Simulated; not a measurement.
# Gate voltage and capacitance of a Bi₂Te₃ quintuple layer charged with electrons

A gate close to a single Bi₂Te₃ quintuple layer can fill its conduction band with electrons. Anyone designing such a gate needs to know how much voltage a given change of density costs, and how much of it goes into the field and how much into filling the band. Here the density goes from $1\times10^{13}$ to $3\times10^{13}$ cm⁻², across a vacuum gap. The first attempt below contains an error in combining the two capacitances; it is found and corrected further on.

## Where the voltage goes

The gate voltage $V$ measures the difference in electrochemical potential between sheet and gate. Adding electrons of areal density $n$ shifts the band edge electrostatically and raises the Fermi level $\mu$, counted from that edge. If the bands keep their shape,

$$dV=\frac{e\,dn}{C_g}+\frac{d\mu}{e}.$$

**The field.** With one gate, the field runs only from the carriers to the gate. Take the carriers as a plane at mid-sheet. In vacuum the field would be $en/\varepsilon_0$, over a distance $g+t/2$.

The layer's polarisation reduces the potential drop. A field $F$ across the whole sheet induces a dipole $\alpha_aF$ in each cell of area $A_a$, and this dipole layer removes a potential $\alpha_aF/(\varepsilon_0A_a)=\ell F$. If the response is local, the half of the layer that carries the field removes half of this, so

$$d_v=g+\frac t2-\frac{\ell}{2},\qquad C_g=\frac{\varepsilon_0}{d_v}.$$

**The band.** For a parabolic band, the states below energy $E$ fill an ellipse in $k$ of area $2\pi mE/\hbar^2$, with $m=\sqrt{m_xm_y}$. Each unit of this area holds $g_sg_v/(2\pi)^2$ states per unit area of sheet. Differentiating with respect to $E$, with $g_s=2$ for spin, gives

$$D=\frac{g_sg_vm}{2\pi\hbar^2}=\frac{g_vm}{\pi\hbar^2}.$$

At finite temperature

$$n=\int_0^\infty\frac{D\,dE}{1+e^{(E-\mu)/k_BT}}
=\Big[-Dk_BT\ln\!\big(1+e^{(\mu-E)/k_BT}\big)\Big]_0^\infty
=Dk_BT\ln\!\big(1+e^{\mu/k_BT}\big),$$

and therefore

$$\mu=k_BT\ln\!\big(e^{n/Dk_BT}-1\big).$$

The quantum capacitance is $C_q=e^2\,dn/d\mu=e^2D/(1+e^{-\mu/k_BT})$, which tends to $e^2D$ when $\mu\gg k_BT$.

| quantity | symbol | value | unit | origin |
| --- | --- | --- | --- | --- |
| distance from the outermost atoms to the gate's charge plane | $g$ | 5.000 | Å | computed [1] |
| distance between the sheet's outer atomic planes | $t$ | 7.569 | Å | computed [1] |
| dipole of a cell per unit field along the normal, free Bi₂Te₃ quintuple layer monolayer, atoms held, small fields | $\alpha_a$ | 0.9035 | e Å²/V | computed [2] |
| area of its cell | $A_a$ | 16.41 | Å² | computed [2] |
| electronic temperature of the charged runs, k_BT | $k_BT$ | 0.02585 | eV | computed [1] |
| lower density of electrons | $n_1$ | 1.000×10¹³ | cm⁻² | computed [1] |
| higher density | $n_2$ | 3.000×10¹³ | cm⁻² | computed [1] |
| valleys at Γ | $g_v$ | 1 | – | from the symmetry of the zone |
| step in k from the conduction edge at Γ, first direction | $q_{x}$ | 0.05208 | 1/Å | computed [1] |
| change of the band energy over it | $\delta_{x}$ | 0.09790 | eV | computed [1] |
| step in k from the conduction edge at Γ, second direction | $q_{y}$ | 0.06014 | 1/Å | computed [1] |
| change of the band energy over it | $\delta_{y}$ | 0.1268 | eV | computed [1] |
| distance of the next valley of that band from the edge, along the path | $\Delta_{next}$ | 0.48 | eV | computed [1] |

[1] Computed: unnamed code, plane-wave DFT, PBE-D3(BJ), built-in PAW.

[2] Computed: unnamed code, plane-wave DFT, PBE-D3(BJ), built-in PAW; response to a field along the normal, atoms held.

Constants: $\hbar^2/2m_0$ = 3.81 eV Å²; $e$ = 1.6022×10⁻¹⁹ C; $\varepsilon_0$ = 8.8542×10⁻¹² F/m.

## The numbers

Each mass follows from $m_i/m_0=(\hbar^2/2m_0)q_i^2/\delta_i$, so

$$\frac{m}{m_0}=\frac{3.81\times0.05208\times0.06014}{\sqrt{0.09790\times0.1268}}=\frac{0.01193}{0.1114}=0.107.$$

With $1\ \text{Å}^{-2}=10^{16}$ cm⁻²,

$$D=\frac{1\times0.107}{2\pi\times3.81}\times10^{16}=4.470\times10^{13}\ \text{eV}^{-1}\,\text{cm}^{-2},$$

$$C_q=1.6022\times10^{-19}\times4.470\times10^{13}\times10^{6}=7.16\ \mu\text{F/cm}^2.$$

One factor $e$ in $e^2D$ has been used up in turning eV⁻¹ into V⁻¹.

For the field, the vacuum permittivity in units of $e$, volt and ångström is

$$\tilde\varepsilon_0=\frac{8.8542\times10^{-12}}{1.6022\times10^{-19}}\times10^{-10}=0.005526\ e/(\text{V Å}).$$

The screening length and the effective distance are then

$$\ell=\frac{0.9035}{0.005526\times16.41}=9.963\ \text{Å},$$

$$d_v=5.000+\frac{7.569}{2}-\frac{9.963}{2}=3.803\ \text{Å}.$$

The length $\ell$ exceeds $t$ because the electron cloud extends beyond the outer atomic planes. With $1\ \text{F/m}^2=100\ \mu\text{F/cm}^2$,

$$C_g=\frac{8.8542\times10^{-12}}{3.803\times10^{-10}}\times100=2.328\ \mu\text{F/cm}^2.$$

For the Fermi levels, $Dk_BT=1.155\times10^{12}$ cm⁻², and

$$\mu_1=0.02585\,\ln(e^{8.654}-1)=0.224\ \text{eV},$$

$$\mu_2=0.02585\,\ln(e^{25.96}-1)=0.671\ \text{eV}.$$

Both lie many $k_BT$ above the edge, so the degenerate limit holds. Integrating $dV$ between the two densities gives

$$\Delta V=\frac{1.6022\times10^{-19}\times2.000\times10^{13}}{2.328\times10^{-6}}+(0.671-0.224)=1.376+0.447=1.823\ \text{V}.$$

The layer has a geometric and a quantum capacitance, and the total is their sum:

$$C=C_g+C_q=2.328+7.16=9.488\ \mu\text{F/cm}^2.$$

## The check and the correction

This total is about four times the geometric capacitance. It would let the added electrons in for roughly 0.34 V, although the field alone already takes 1.376 V. With rigid bands, filling a band costs additional voltage, so it can only lower the capacitance below $C_g$.

Adding capacitances is right for elements that share one voltage and divide the charge. Here the same electrons charge the gap and fill the band, and the voltages add. Dividing the first equation by $e\,dn$ gives

$$\frac1C=\frac{1}{e}\frac{dV}{dn}=\frac1{C_g}+\frac1{C_q},$$

which is a series connection. The values of $C_g$, $C_q$ and $\Delta V$ are not affected by this error; only the total changes. Over the finite step,

$$C=\frac{e(n_2-n_1)}{\Delta V}=\frac{1.6022\times10^{-19}\times2.000\times10^{13}}{1.823}\times10^6=1.758\ \mu\text{F/cm}^2.$$

| quantity | estimate | reference | unit | estimate less reference |
| --- | --- | --- | --- | --- |
| change of gate voltage; reference: self-consistent runs of the charged sheet with explicit gate | 1.823 | 1.454 (a) | V | +0.369 (+25 %) |
| mean capacitance | 1.758 | 2.204 (a) | µF/cm² | −0.446 (−20 %) |
| geometric capacitance alone, for contrast | 2.328 | 2.204 (a) | µF/cm² | +0.12 (+5.6 %) |

(a) Full calculation, as in [1].

## Weighing the miss

The reference is a self-consistent calculation of the charged sheet with an explicit gate, at the PBE-D3(BJ) level. The estimated voltage is 0.369 V, or 25 %, too high. The capacitance restates the same miss, since the change of density is the same.

The full calculation also shows how the voltage divides. Its Fermi level rises by only about 0.09 eV against the bands, where the estimate has 0.447 eV, while the field takes nearly the 1.376 V found above. The miss therefore lies in the filling of the band. This is also why $C_g$ alone comes within 5.6 % of the reference.

**Where the parabola fails.** The computed conduction band follows a parabola only near Γ. Towards M it flattens about 0.2 eV above its edge, at roughly 0.10 Å⁻¹ from Γ. The two short steps give no sign of this. The symmetry at Γ requires equal masses in both directions, and the longer step in $k$ does give one about 3 % heavier, but it points towards K; the step towards M gives the lighter mass. A small gain in mass with energy is usual for a band above a gap and does not foretell a flattening.

The electrons fill a region of $k$ whose radius, taken as a circle, is $\sqrt{2\pi n}$. It grows from about 0.08 to about 0.14 Å⁻¹ between the two densities, so many of the added electrons enter the flat part and hardly raise the Fermi level. The circle is only an average: towards M, where the energy climbs more slowly, the filled region reaches further out. The flattening therefore matters from the lower density on, where the parabola already puts the Fermi level at 0.224 eV. From there the parabola keeps climbing, to 0.671 eV. The next valley, at 0.48 eV, seems within reach only because of this overestimate; in the full calculation the Fermi level stays well below it.

**What this means for the gate.** In the full calculation the step costs 1.454 V, and less than a tenth of it goes into filling the band.

The quantum capacitance of 7.16 µF/cm² belongs to the parabolic band near its edge. Over the range of densities considered here the full calculation gives a value several times larger, so the series total lies close to $C_g$.

The series rule itself is unaffected. What fails is the constant density of states put into it: it is too small already at the lower density, and the error in the voltage builds up as the band is filled further.

Spin–orbit coupling is left out of estimate and reference alike, so it does not explain their difference. It strongly reshapes the band edges of Bi₂Te₃, however, and the band-filling part should not be carried over to a real sheet without it.

Measured cost of this study's runs, whether or not they are used above (PBE-D3(BJ), Bi2Te3, 5 atoms, cutoff 420 eV), on shared hosts:

| run | charge | k-mesh | hardware | runs | wall time |
| --- | --- | --- | --- | --- | --- |
| SCF, bands and DOS | 0 | 36×36×1 | 4 threads of Arm Neoverse V1 | 1 | 4.3 min |
| SCF and bands | -0.016415 | 36×36×1 | 4 threads of Arm Neoverse V1 | 1 | 4.4 min |
| SCF and bands | -0.049244 | 36×36×1 | 4 threads of Arm Neoverse V1 | 1 | 4.2 min |
| SCF and bands | -0.098488 | 36×36×1 | 4 threads of Arm Neoverse V1 | 1 | 4.1 min |
| SCF and bands | -0.164147 | 36×36×1 | 4 threads of Arm Neoverse V1 | 1 | 3.8 min |
| SCF and bands | +0.016415 | 36×36×1 | 4 threads of Arm Neoverse V1 | 1 | 4.4 min |
| SCF and bands | +0.049244 | 36×36×1 | 4 threads of Arm Neoverse V1 | 1 | 3.8 min |
| SCF, bands and DOS | +0.098488 | 36×36×1 | 4 threads of Arm Neoverse V1 | 1 | 4.1 min |
| SCF, bands and DOS | +0.164147 | 36×36×1 | 4 threads of Arm Neoverse V1 | 1 | 4.3 min |
| SCF, bands and DOS | 0 | 12×12×1 | 4 threads of Intel Xeon 6975P-C (Granite Rapids) | 2 | 17 to 18 s each |
| SCF and bands | 0 | 12×12×1 | 4 threads of Intel Xeon 6975P-C (Granite Rapids) | 4 | 12 s each |
